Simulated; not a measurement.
# (ZnSe)3(BeTe)1 [001] superlattice, started as zinc blende: from the cell to its phonons, part 3 of 3

Task: relax (ZnSe)3(BeTe)1 [001] superlattice, started as zinc blende, then find its harmonic phonons.

DFT PBEsol, scalar-relativistic, plane waves, PAW.

So far. Step 4 (Tight relaxation): The largest force component left is 0.29 meV/Å and the pressure is 0.000 GPa, within the tolerances set. The cell now holds 22.25 Å³/atom. The relaxed cell has a, b, c = 3.964, 3.979, 11.283 Å (conventional setting).

The structure was built from a prototype and need not be the compound's stable phase.

In doubt: the program warns that the response may not be converged on this k-mesh (step 5), which bears on the force constants and all frequencies.

**5. Linear response at the zone centre (continued)**

Activity x (w_L - w)^4 (n + 1)/w, 532 nm, 300 K; the log calls the Raman tensors unconverged in the k mesh, so the heights are rough; the tensors are static ones, while 532 nm light lies above the computed direct gap, where resonance would change the heights; modes without the macroscopic field alone. Lines of the Raman spectrum (strongest = 100):

| position (cm⁻¹) | lines merged | relative intensity |
| --- | --- | --- |
| 56 | 1 | 19 |
| 58 | 1 | 0.5 |
| 62 | 2 | 8.2 |
| 79 | 1 | 54 |
| 89 | 1 | 100 |
| 108 | 1 | 42 |
| 121 | 1 | 1.2 |
| 184 | 1 | 50 |
| 191 | 1 | 17 |
| 206 | 1 | 8.4 |
| 208 | 1 | 12 |
| 209 | 2 | 0.1 |
| 212 | 1 | 0.1 |
| 213 | 1 | 3.6 |
| 222 | 1 | 3.6 |
| 235 | 1 | 72 |
| 371 | 1 | 51 |
| 454 | 1 | 40 |
| 495 | 1 | 59 |

Before it was imposed, the acoustic sum rule was missed by 1.2e-4 eV/Å² and the charge sum rule by 0.023 e. Small misses are needed for a sound result but don't prove that mesh and cutoff are converged. The lowest optical mode is real, 56.2 cm⁻¹.

The log warns of the k mesh: “the force constants stand on the 8×8×2 k-mesh, whose period is 9.07 times the interband length at k = (0.0000, 0.0000, 0.0000), direct gap 1.313 eV, under 14: take them and everything formed from them as unconverged”.

**6. Isotope substitution, element Se, natural mass 78.971 amu**

An isotope changes the mass and not the force constants, so no new electronic calculation is needed; the shifts show which modes move this element.

The same force constants with the mass of Se changed from 78.971 to 81.917 u (phonopy, no LO-TO term). Both lists are sorted by frequency; levels can cross, so a row need not hold one and the same mode. Modes under 3 cm⁻¹ are left out. Isotope shifts, by row:

```csv
q,rank,natural mass (cm⁻¹),changed mass (cm⁻¹)
0 0 0,4,56.19,55.98
0 0 0,5,57.86,57.45
0 0 0,6,62.11,61.66
0 0 0,7,62.33,61.81
0 0 0,8,78.88,78.65
0 0 0,9,89.33,88.1
0 0 0,10,108.5,108
0 0 0,11,121.3,120
0 0 0,12,183.8,181.4
0 0 0,13,190.6,190.5
0 0 0,14,206.1,205.5
0 0 0,15,208.2,206.1
0 0 0,16,209.2,207.3
0 0 0,17,209.3,207.5
0 0 0,18,212.1,209.9
0 0 0,19,212.7,210.4
0 0 0,20,222.3,220.6
0 0 0,21,235.4,233.8
0 0 0,22,371.1,370.4
0 0 0,23,453.9,453.8
0 0 0,24,494.8,494.6
```

A mode of this element alone would shift by -1.81 %. The highest zone-centre frequency without the field goes from 494.8 to 494.6 cm⁻¹ (-0.0 %). The product of the frequency ratios over all optical modes at Γ is 0.868; the product rule, (m/m′)^(3k/2) (M′/M)^(3/2) with k = 3 such atoms and M the mass of the cell, gives 0.868.

**7. Isotope substitution, element Te, natural mass 127.6 amu**

The same for Te, from 127.60 to 129.91 u.

The same force constants with the mass of Te changed from 127.600 to 129.906 u (phonopy, no LO-TO term). Both lists are sorted by frequency; levels can cross, so a row need not hold one and the same mode. Modes under 3 cm⁻¹ are left out. Isotope shifts, by row:

| q | rank | natural mass (cm⁻¹) | changed mass (cm⁻¹) |
| --- | --- | --- | --- |
| 0 0 0 | 4 | 56.19 | 56.01 |
| 0 0 0 | 5 | 57.86 | 57.78 |
| 0 0 0 | 6 | 62.11 | 62.08 |
| 0 0 0 | 7 | 62.33 | 62.33 |
| 0 0 0 | 8 | 78.88 | 78.54 |
| 0 0 0 | 9 | 89.33 | 89.31 |
| 0 0 0 | 10 | 108.5 | 108.1 |
| 0 0 0 | 11 | 121.3 | 121.2 |
| 0 0 0 | 12 | 183.8 | 183.5 |
| 0 0 0 | 13 | 190.6 | 189.9 |
| 0 0 0 | 14 | 206.1 | 206.1 |
| 0 0 0 | 15 | 208.2 | 208.2 |
| 0 0 0 | 16 | 209.2 | 209.2 |
| 0 0 0 | 17 | 209.3 | 209.3 |
| 0 0 0 | 18 | 212.1 | 212.1 |
| 0 0 0 | 19 | 212.7 | 212.7 |
| 0 0 0 | 20 | 222.3 | 222.3 |
| 0 0 0 | 21 | 235.4 | 235.3 |
| 0 0 0 | 22 | 371.1 | 371.1 |
| 0 0 0 | 23 | 453.9 | 453.6 |
| 0 0 0 | 24 | 494.8 | 494.7 |

A mode of this element alone would shift by -0.89 %. The highest zone-centre frequency without the field goes from 494.8 to 494.7 cm⁻¹ (-0.0 %). The product of the frequency ratios over all optical modes at Γ is 0.980; the product rule, (m/m′)^(3k/2) (M′/M)^(3/2) with k = 1 such atoms and M the mass of the cell, gives 0.979.

**8. Isotope substitution, element Zn, natural mass 65.38 amu**

The same for Zn, from 65.38 to 67.92 u.

The same force constants with the mass of Zn changed from 65.380 to 67.925 u (phonopy, no LO-TO term). Both lists are sorted by frequency; levels can cross, so a row need not hold one and the same mode. Modes under 3 cm⁻¹ are left out. Isotope shifts, by row:

```csv
q,rank,natural mass (cm⁻¹),changed mass (cm⁻¹)
0 0 0,4,56.19,55.69
0 0 0,5,57.86,57.37
0 0 0,6,62.11,61.48
0 0 0,7,62.33,61.68
0 0 0,8,78.88,78.4
0 0 0,9,89.33,89.09
0 0 0,10,108.5,107.8
0 0 0,11,121.3,120.6
0 0 0,12,183.8,183.6
0 0 0,13,190.6,188.6
0 0 0,14,206.1,203.1
0 0 0,15,208.2,206.4
0 0 0,16,209.2,207.2
0 0 0,17,209.3,207.4
0 0 0,18,212.1,210.3
0 0 0,19,212.7,211.1
0 0 0,20,222.3,219.9
0 0 0,21,235.4,232.9
0 0 0,22,371.1,371.1
0 0 0,23,453.9,453.9
0 0 0,24,494.8,494.8
```

A mode of this element alone would shift by -1.89 %. The highest zone-centre frequency without the field goes from 494.8 to 494.8 cm⁻¹ (-0.0 %). The product of the frequency ratios over all optical modes at Γ is 0.859; the product rule, (m/m′)^(3k/2) (M′/M)^(3/2) with k = 3 such atoms and M the mass of the cell, gives 0.859.

**9. Outcome**

* space group after relaxation (within 0.01 Å): Pmm2
* volume per atom: 22.2 Å³
* gap on the k-mesh: 1.31 eV
* highest optical mode at the zone centre (no LO-TO term): 495 cm⁻¹
* top of the zone-centre spectrum with the field: 503 cm⁻¹
* lowest optical zone-centre mode: 56.2 cm⁻¹
* mean high-frequency dielectric constant: 7.50
* mean static dielectric constant: 10.1
* largest Born charge (third of the trace): 2.04 e
* imaginary modes at Γ (the only wavevector solved): none

**Reading.** The structure is stable against zone-centre distortions, since no mode there is imaginary; other wavevectors were not solved, so zone-boundary instabilities are untested. Without the field, the optical modes at Γ span 56 to 495 cm⁻¹. No dispersion was computed. The highest mode in this list at Γ, 494.8 cm⁻¹, is mostly motion of Be (96 % of the kinetic energy). With the macroscopic field of the longitudinal modes the top of the zone-centre spectrum lies at 503 cm⁻¹, against 495 cm⁻¹ without it. Lattice motion raises the mean dielectric constant from 7.501 to 10.1. The strongest infrared line is at 371 cm⁻¹. Averaged over orientations, the strongest Raman line at 532 nm and 300 K is at 89 cm⁻¹, among the modes without the field; their longitudinal partners can be Raman active too. The tensors are the static, non-resonant ones, while 532 nm light (2.33 eV) lies above the computed gap. With the field response the log warns that the k mesh is coarse for the force constants too, so the frequencies may not be converged. In this run the field response is not settled by the k meshes in reach, so its dielectric tensor, Born charges and longitudinal modes are rough. The program warns that the Raman tensors are not converged in the k mesh, so the intensities are rough. Spin-orbit coupling is left out, which can matter for the heavy elements here. The starting cell was built on a prototype and not taken from a measurement, so the phase need not exist. These are harmonic frequencies at zero temperature: anharmonic shifts, linewidths and thermal expansion are left out.

Cost of the run (DFPT phonons and Raman tensors, PBEsol, BeZn3TeSe3, 8 atoms, k-mesh 8×8×2, cutoff 420 eV): 26 min of wall time on 8 threads of Intel Xeon Platinum 8488C (Sapphire Rapids), shared host.

[Logs are printed without paths, hosts, clocks, repeated set-up lines and the standing remarks that a program may print on its own settings, such as how far it seeks lower states.]

[Hosts, paths, dates, database ids (printed as entryN), source tags and the programs' standing remarks are cut or masked in the printed files.]
